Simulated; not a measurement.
# Simulated STM of W(100)-(2x1)-Cl, hollow site, part 2 of 3

What would an STM show on W(100)-(2x1)-Cl, hollow site at several biases?

Plane-wave DFT, r2SCAN, built-in PAW (the session's first sound run).

So far, work function, upper face (eV): step 2 (relaxing the slab) 4.35.

## (3) Images and spectra

This step: plane-wave DFT, r2SCAN, built-in PAW; Tersoff-Hamann images.

In the Tersoff-Hamann model the current follows the density of the states between the Fermi level and the bias, at the tip's place. That density is a faint tail, so the mesh is dense, empty bands are added and converged tightly, and narrow windows give the spectrum.

Input file input.yaml:

```yaml
crystal:
  lattice:
    - [6.32, 0.0, 0.0]
    - [0.0, 3.16, 0.0]
    - [0.0, 0.0, 24.8218601799]
  atoms:
    - { symbol: W, position: [0.0, 0.0, 0.3424400886] }
    - { symbol: W, position: [0.5, 0.0, 0.3424400886] }
    - { symbol: W, position: [0.25, 0.5, 0.406093658] }
    - { symbol: W, position: [0.75, 0.5, 0.406093658] }
    - { symbol: W, position: [-0.0052530428, 0.0, 0.4693712053] }
    - { symbol: W, position: [0.5052530428, 0.0, 0.4693712053] }
    - { symbol: W, position: [0.25, 0.5, 0.529636512] }
    - { symbol: W, position: [0.75, 0.5, 0.5372428088] }
    - { symbol: W, position: [0.0327479625, 0.0, 0.5939270316] }
    - { symbol: W, position: [0.4672520375, 0.0, 0.5939270316] }
    - { symbol: Cl, position: [0.25, 0.5, 0.6661916935] }
kpoints:
  mp_grid: { grid: [10, 20, 1] }
hamiltonian:
  xc: r2scan
scf:
  occupations: { method: fermi_dirac, width: 0.05 }
  convergence: { dr2_threshold: 1.0e-09 }
  n_extra_bands: 23
efield:
  axis: 3
  dipole_correction: true
  ramp_position: 0.97
  ramp_width: 0.06
output:
  band_densities:
    - { e_range: [-0.2, 0] }
    - { e_range: [-0.7, 0] }
    - { e_range: [-1.5, 0] }
    - { e_range: [0, 0.2] }
    - { e_range: [0, 0.7] }
    - { e_range: [0, 1.5] }
    - { e_range: [-2.0, -1.8] }
    - { e_range: [-1.8, -1.6] }
    - { e_range: [-1.6, -1.4] }
    - { e_range: [-1.4, -1.2] }
    - { e_range: [-1.2, -1.0] }
    - { e_range: [-1.0, -0.8] }
    - { e_range: [-0.8, -0.6] }
    - { e_range: [-0.6, -0.4] }
    - { e_range: [-0.4, -0.2] }
    - { e_range: [0.2, 0.4] }
    - { e_range: [0.4, 0.6] }
    - { e_range: [0.6, 0.8] }
    - { e_range: [0.8, 1.0] }
    - { e_range: [1.0, 1.2] }
    - { e_range: [1.2, 1.4] }
    - { e_range: [1.4, 1.6] }
    - { e_range: [1.6, 1.8] }
    - { e_range: [1.8, 2.0] }
  band_residual_tolerance: 0.0001
  dos: { projected: true, e_range: [-5, 4] }
  write_potential: true
  write_density: true
  volumetric_format: npy
```

Launch:

```bash
dft run input.yaml --threads 4 --pin off --max-ram 12288MiB --backend cpu --events-out ev --progress --plain --runs-dir out
```

Numbers of over 12 decimals in the logs are rounded to 6 here.

The program printed:

```text
[...]
Crystal: 11 atoms, lattice volume = 495.722 Å³
Basis set: ecut = 500 eV, 12599 PW (Γ), exchange–correlation on 192×96×768 points (64 copies of the dense FFT grid, shifted against one another)
Bands: 97, of which v1, the nominal top of the filled ones, is band 74 counted from 1 (73 counted from 0)
Symmetry: 4 space group operations
[...]
k-points: 66 of 200
[...]
SCF iter   1: F=—  HF=-105048.062402 eV  |F-HF|=—  |Δ(HF+E_count)|=         —  Δρ=7.51e-3  dr2=8.78e-1  dr2_τ=4.98e-1  ethr=1.77e-3  p=-0.040 e·Å  D=-1.45e-2 V/Å  ΔV_dip=0.36 eV  dr2_dipole=7.77e-4  V_vac-E_F(+/−)=4.79/4.43 eV  ⟨swp⟩=9.0  Hψ=30238  notcnv=0  defer=334
[...]
SCF iter  13: F=-105048.145303 eV  HF=-105048.145303 eV  |F-HF|=1.31e-10  |Δ(HF+E_count)|=   1.31e-9  Δρ=2.36e-7  dr2=7.88e-10  dr2_τ=7.80e-11  ethr=1.00e-12  p=-0.018 e·Å  D=-6.55e-3 V/Å  ΔV_dip=0.16 eV  dr2_dipole=6.89e-13  V_vac-E_F(+/−)=4.35/4.19 eV  ⟨swp⟩=19.2  Hψ=27123  notcnv=0
SCF 1 converged in 13 iterations: F = -105048.145303 eV  dr2 = 7.88e-10
[...]
SCF converged after 13 iterations
Free energy (F): -105048.145303 eV
[...]
Internal energy: -105048.069030 eV  (E = F + TS)
E sigma→0 (E₀):  -105048.107166 eV
Entropy (-TS):   -0.076273 eV (-6.934 meV/atom)
Fermi energy:    4.797804 eV
Dipole field:    D = -0.006553 V/Å  (p = -0.017953 e·Å, saw-weighted, corrected)
Work function:   Φ+ = 4.3496 eV   Φ− = 4.1869 eV
[...]
--- Band table (eV; the first three rows and the last of 66) ---
  k-point 0: bands = [... 70 lower, 4.2585, 4.5407, 4.6181, 4.7165, 4.8698, 4.9327, 5.0512, 5.0586, ... 19 higher]
  k-point 1: bands = [... 70 lower, 4.2754, 4.4195, 4.6102, 4.6239, 4.7912, 4.9534, 5.1526, 5.3358, ... 19 higher]
  k-point 2: bands = [... 70 lower, 4.3113, 4.3678, 4.3975, 4.7496, 4.8633, 5.0217, 5.0627, 5.3930, ... 19 higher]
  k-point 65: bands = [... 70 lower, 3.8829, 4.3781, 4.5880, 5.2087, 5.5268, 5.5394, 6.2762, 6.3849, ... 19 higher]
--- Band densities, each state counted as filled ---
  window                                       electrons  max residual (eV)  cut levels
  e_range: [-0.2, 0]                            1.890000             5.2e-6           0
  e_range: [-0.7, 0]                            6.670000             5.2e-6           0
  e_range: [-1.5, 0]                           13.160000             5.2e-6           0
  e_range: [0, 0.2]                             1.700000             2.9e-5           0
  e_range: [0, 0.7]                             5.650000             3.3e-5           0
  e_range: [0, 1.5]                            12.920000             3.5e-5           0
  e_range: [-2, -1.8]                           2.150000             2.8e-6           0
  e_range: [-1.8, -1.6]                         2.210000             2.8e-6           0
  e_range: [-1.6, -1.4]                         2.000000             2.4e-6           0
  e_range: [-1.4, -1.2]                         2.000000             2.8e-6           0
  e_range: [-1.2, -1]                           1.490000             2.5e-6           0
  e_range: [-1, -0.8]                           1.460000             2.0e-6           0
  e_range: [-0.8, -0.6]                         1.630000             2.7e-6           0
  e_range: [-0.6, -0.4]                         2.420000             2.3e-6           0
  e_range: [-0.4, -0.2]                         1.470000             2.5e-6           0
  e_range: [0.2, 0.4]                           1.480000             2.7e-5           0
  e_range: [0.4, 0.6]                           1.620000             3.3e-5           0
  e_range: [0.6, 0.8]                           1.550000             3.3e-5           0
  e_range: [0.8, 1]                             2.050000             3.5e-5           0
  e_range: [1, 1.2]                             1.460000             3.3e-5           0
  e_range: [1.2, 1.4]                           1.720000             3.5e-5           0
  e_range: [1.4, 1.6]                           2.680000             3.5e-5           0
  e_range: [1.6, 1.8]                           2.190000             3.4e-5           0
  e_range: [1.8, 2]                             2.340000             3.4e-5           0
```

Run time: 5.1 min. Hardware: 4 threads of Arm Neoverse V1, shared host; peak memory 4.9 GiB.

The column dr2 measures how far the density is from self-consistency, as an energy; F and HF (Harris–Foulkes) agree once it is small.

Numbers from this step:

```yaml
energy_at_zero_smearing: -105048.1072 eV
work_function_upper_face: 4.350 eV
work_function_lower_face: 4.187 eV
dipole_along_the_normal: -0.01795 e·Å
decay_constant_at_minus_0p2_v: 1.262 Å⁻¹
decay_constant_at_minus_0p7_v: 1.248 Å⁻¹
decay_constant_at_minus_1p5_v: 1.277 Å⁻¹
decay_constant_at_plus_0p2_v: 1.225 Å⁻¹
decay_constant_at_plus_0p7_v: 1.218 Å⁻¹
decay_constant_at_plus_1p5_v: 1.170 Å⁻¹
step_between_the_vacuum_levels: 0.1627 eV
```

Tip height over the top atom over a1 and a2. Constant current at the density 3.113e-06 e/Å^3, sample bias +0.2 V.

Ten even steps from '0' (2.89 Å) to '9' (3.13 Å):
```
310000000001346899999864
310000000001346799999764
310000100001346789998764
310011111001346789998764
211112221111246789998764
211122222111245789998754
211123332111235788988753
211233433211235678887653
211234443211235678887653
211234443211235678887653
211234443211234678887643
211234543211234678887643
211234443211234678887643
211234443211235678887653
211234443211235678887653
211233433211235678887653
211123332111235788988753
211122222111245789998754
211112221111246789998764
310011111001346789998764
310000100001346789998764
310000000001346799999764
310000000001346899999864
310000000001356899999865
```
Columns: a1 from 0 to 0.958; rows upwards: a2 from 0 to 0.958.

Tip height over the top atom over a1 and a2. Constant current at the density 1.329e-05 e/Å^3, sample bias +0.7 V.

Values in Å, 12 rows by 16 columns, each cell a mean:
```
2.91 2.96 3.03 3.08 3.09 3.07 3.01 2.95 2.90 2.89 2.90 2.91 2.92 2.91 2.89 2.89
2.92 2.98 3.06 3.11 3.12 3.10 3.03 2.96 2.90 2.88 2.89 2.90 2.91 2.90 2.88 2.88
2.93 3.01 3.10 3.15 3.16 3.14 3.06 2.99 2.91 2.88 2.88 2.89 2.89 2.88 2.87 2.88
2.95 3.03 3.13 3.18 3.20 3.17 3.10 3.01 2.91 2.87 2.86 2.87 2.87 2.87 2.86 2.88
2.96 3.05 3.16 3.21 3.23 3.20 3.12 3.03 2.92 2.87 2.85 2.85 2.85 2.85 2.85 2.88
2.97 3.06 3.17 3.22 3.24 3.21 3.13 3.04 2.92 2.86 2.84 2.84 2.85 2.84 2.85 2.87
2.96 3.06 3.17 3.22 3.24 3.21 3.13 3.03 2.92 2.86 2.84 2.85 2.85 2.85 2.85 2.87
2.95 3.04 3.15 3.20 3.22 3.19 3.11 3.02 2.92 2.87 2.85 2.86 2.86 2.86 2.86 2.88
2.94 3.02 3.12 3.17 3.18 3.16 3.08 3.00 2.91 2.87 2.87 2.88 2.88 2.87 2.87 2.88
2.93 2.99 3.08 3.13 3.14 3.12 3.05 2.97 2.90 2.88 2.88 2.89 2.90 2.89 2.88 2.88
2.91 2.97 3.05 3.09 3.11 3.08 3.02 2.95 2.90 2.88 2.89 2.91 2.91 2.90 2.89 2.89
2.91 2.96 3.03 3.07 3.09 3.06 3.00 2.94 2.89 2.89 2.90 2.91 2.92 2.91 2.89 2.89
```
Columns: a1 from 0 to 0.958; rows upwards: a2 from 0 to 0.958.

Tip height over the top atom over a1 and a2. Constant current at the density 2.104e-08 e/Å^3, sample bias -0.2 V.

Ten even steps from '0' (4.90 Å) to '9' (5.11 Å):
```
321000000012356899999865
321000000012356899999865
321000000012356899999865
321000000012356899999865
321100000112356899999865
321100000112356899999865
321110001112356899999865
321111111112356889998865
322111111122356789998765
322111111122356789998765
322111111122356789998765
322111111122356789998765
322111111122356789998765
322111111122356789998765
322111111122356789998765
321111111112356889998865
321110001112356899999865
321100000112356899999865
321100000112356899999865
321000000012356899999865
321000000012356899999865
321000000012356899999865
321000000012356899999865
321000000012356899999865
```
Columns: a1 from 0 to 0.958; rows upwards: a2 from 0 to 0.958.

Tip height over the top atom over a1 and a2. Constant current at the density 8.139e-08 e/Å^3, sample bias -0.7 V.

Ten even steps from '0' (4.984 Å) to '9' (5.020 Å):
```
123579997532112356665321
123579997532112356665321
123579997532112356665321
113579997531112355655321
113579997531111345654311
013579997531001345554310
013579997531001245554210
013579997531001245554210
013579997531001235553210
013579997531001234543210
013579997531000234543200
013579997531000234543200
013579997531000234543200
013579997531001234543210
013579997531001235553210
013579997531001245554210
013579997531001245554210
013579997531001345554310
113579997531111345654311
113579997531112355655321
123579997532112356665321
123579997532112356665321
123579997532112356665321
123579997532112356665321
```
Columns: a1 from 0 to 0.958; rows upwards: a2 from 0 to 0.958.

Density over a1 and a2. Constant height 5 Å over the top atom, sample bias +1.5 V.

Ten even steps from '0' (2.21 × 1e-7 e/Å³) to '9' (4.92 × 1e-7 e/Å³):
```
345567776554321100000112
345667776654321100000112
345677777654321100000112
345677877654321100000112
345678887654321100000112
345678887654321100000112
345788988754321000000012
346789998764321000000012
346789998764321000000012
356789998765321000000012
356789998765321000000012
356799999765321000000012
356789998765321000000012
356789998765321000000012
346789998764321000000012
346789998764321000000012
345788988754321000000012
345678887654321100000112
345678887654321100000112
345677877654321100000112
345677777654321100000112
345667776654321100000112
345567776554321100000112
344567776544321100000112
```
Columns: a1 from 0 to 0.958; rows upwards: a2 from 0 to 0.958.

Table of local density of states 4 A over the top atom by energy, zero at the Fermi level; values in e/(Å³ eV):

```
energy (eV)  mean over the cell  over Cl (atom 11)  over W (atom 9)
      -1.90              3.4e-7             9.3e-7           2.3e-7
      -1.70              6.0e-7             1.6e-6           3.9e-7
      -1.50              6.8e-7             1.7e-6           4.9e-7
      -1.30              6.1e-7             1.4e-6           4.7e-7
      -1.10              4.8e-7             1.0e-6           4.0e-7
      -0.90              7.5e-7             1.4e-6           6.7e-7
      -0.70              7.7e-7             1.0e-6           7.4e-7
      -0.50              1.7e-6             1.9e-6           1.7e-6
      -0.30              1.5e-6             2.0e-6           1.4e-6
      -0.10              1.3e-6             1.3e-6           1.2e-6
       0.10              1.3e-6             1.0e-6           1.2e-6
       0.30              1.4e-6             2.4e-6           1.2e-6
       0.50              1.8e-6             3.0e-6           1.6e-6
       0.70              1.9e-6             3.5e-6           1.7e-6
       0.90              3.7e-6             6.7e-6           3.2e-6
       1.10              1.6e-6             2.8e-6           1.3e-6
       1.30              2.5e-6             4.9e-6           2.1e-6
       1.50              4.6e-6             8.8e-6           4.3e-6
       1.70              5.1e-6             6.9e-6           5.0e-6
       1.90              1.5e-5             1.8e-5           1.5e-5
```

States from 0 to 0.2 eV. The planar mean of the window's density by height over the top atom:

```
height over the top atom (Å)  planar mean of the window's density (e/Å³)
                        1.50                                      1.3e-4
                        1.75                                      6.9e-5
                        2.00                                      3.7e-5
                        2.25                                      2.0e-5
                        2.50                                      1.1e-5
                        2.75                                      5.8e-6
                        3.00                                      3.1e-6
                        3.25                                      1.7e-6
                        3.50                                      9.0e-7
                        3.75                                      4.9e-7
                        4.00                                      2.6e-7
                        4.25                                      1.4e-7
                        4.50                                      7.8e-8
                        4.75                                      4.2e-8
                        5.00                                      2.3e-8
                        5.25                                      1.3e-8
                        5.50                                      7.2e-9
                        5.75                                      4.0e-9
                        6.00                                      2.3e-9
                        6.25                                      1.4e-9
                        6.50                                     9.1e-10
                        6.75                                     6.6e-10
```

Projected DOS per atom over height of the atomic layer and energy from the Fermi level. Layers: W2 W2 W2 W2 W2 Cl from below.

Ten even steps from '0' (0.06 states/eV) to '9' (2.07 states/eV), each cell a mean:
```
486740
467770
245671
344550
755440
744340
523140
523150
612150
911040
921350
411250
432350
544360
544340
756560
565640
476740
133421
254531
554334
123202
```
Columns: height of the atomic layer (Å) from 8.5 to 16.5 (not evenly spaced); rows upwards: energy from the Fermi level (eV) from -4.97 to 3.64.

Band density in the ca plane at fractional y = 0.500, with atoms of W and Cl within 0.2 Å of it.

Ten steps, logarithmic in the rise over the least value, from '0' (0.00 × 1e-2 Å⁻³) to '9' (2.06 × 1e-2 Å⁻³), each cell a mean:
```
99986545566665544457776543211000000000000000
88887666666666666556666543211000000000000000
77777788865556778755555543211000000000000000
55555788864445777755555543211000000000000000
55565788864445777755555543211000000000000000
77777788865556778755555543211000000000000000
88887666666666666556666543211000000000000000
99986545566665544457776543211000000000000000
99986445566655433457876433211000000000000000
99987666666654443567875333321000000000000000
77777778876655665667764455542100000000000000
65666788865557877766544666653100000000000000
54455788865557877765435756753100000000000000
66666788865557877766544666653100000000000000
78877778766655665667764455542100000000000000
99987666666654443467875333321000000000000000
99986445566655433457876433211000000000000000
```
Columns run along c (16.0 Å, from fractional 0.31 to 0.95 of the cell), rows up along a (6.3 Å). Atoms in or near the plane, at fractional coordinates: W at (0.41, 0.25), W at (0.41, 0.75), W at (0.53, 0.25), W at (0.54, 0.75), Cl at (0.67, 0.25).

Band density in the ca plane at fractional y = 0.500, with atoms of W and Cl within 0.2 Å of it.

Ten steps, logarithmic in the rise over the least value, from '0' (0.000 Å⁻³) to '9' (0.064 Å⁻³), each cell a mean:
```
99987545666666555667776543211000000000000000
88888777776666777777666543211000000000000000
77778999986667898877665543211000000000000000
66677899976667999976665543211000000000000000
66677899976667999976665543211000000000000000
77778999986667898877665543211000000000000000
88888766776666677777666543211000000000000000
99987545666666555567776543211000000000000000
99986545566666544467776543211000000000000000
89887666666666655567775433321000000000000000
77778888976677877777754455432100000000000000
66777999986678989877545766643100000000000000
66666899976678989876536856653100000000000000
66777999986678989877545766643100000000000000
77778888876677877777754444432100000000000000
89887666666666655567775433321000000000000000
99986545566666544467776543211000000000000000
```
Columns run along c (16.0 Å, from fractional 0.31 to 0.95 of the cell), rows up along a (6.3 Å). Atoms in or near the plane, at fractional coordinates: W at (0.41, 0.25), W at (0.41, 0.75), W at (0.53, 0.25), W at (0.54, 0.75), Cl at (0.67, 0.25).

Band density in the ca plane at fractional y = 0.500, with atoms of W and Cl within 0.2 Å of it.

Ten steps, logarithmic in the rise over the least value, from '0' (0.00 Å⁻³) to '9' (0.15 Å⁻³), each cell a mean:
```
78876655666666655677776532110000000000000000
77777766776667777887766542110000000000000000
66778998986667999987765432210000000000000000
56677899976667999987765432210000000000000000
56677899976667999987765432210000000000000000
66778998986667999987765432210000000000000000
77777766776667777787766542110000000000000000
78876655666666655677776532110000000000000000
88876555666666655567766432210000000000000000
78877765666677655667765433221000000000000000
67778887877778878877654555432100000000000000
66777999986678989987645766653100000000000000
56677899976679989877535756753100000000000000
66777999986678989987645766653100000000000000
67778887877778878877654555432100000000000000
78877765666677655667765433221000000000000000
88876555666666655567766432210000000000000000
```
Columns run along c (16.0 Å, from fractional 0.31 to 0.95 of the cell), rows up along a (6.3 Å). Atoms in or near the plane, at fractional coordinates: W at (0.41, 0.25), W at (0.41, 0.75), W at (0.53, 0.25), W at (0.54, 0.75), Cl at (0.67, 0.25).

By hand: a state at energy E under a flat barrier decays with κ = 0.512 √(barrier in eV) Å⁻¹. For the window at +0.2 V the mean barrier is 4.35 − (+0.10) = 4.25 eV, so κ = 1.06 Å⁻¹ for states at the zone centre; the fit gives 1.23 Å⁻¹. It is larger, as for states with momentum along the surface, which decay faster.

Over the biases and setpoints the corrugation runs from 0.036 to 0.58 Å.

(Continued in part 3 of 3.)

[Logs are printed without paths, hosts, clocks, repeated set-up lines and the standing remarks that a program may print on its own settings, such as how far it seeks lower states.]

[Hosts, paths, dates, database ids (printed as entryN), source tags and the programs' standing remarks are cut or masked in the printed files.]
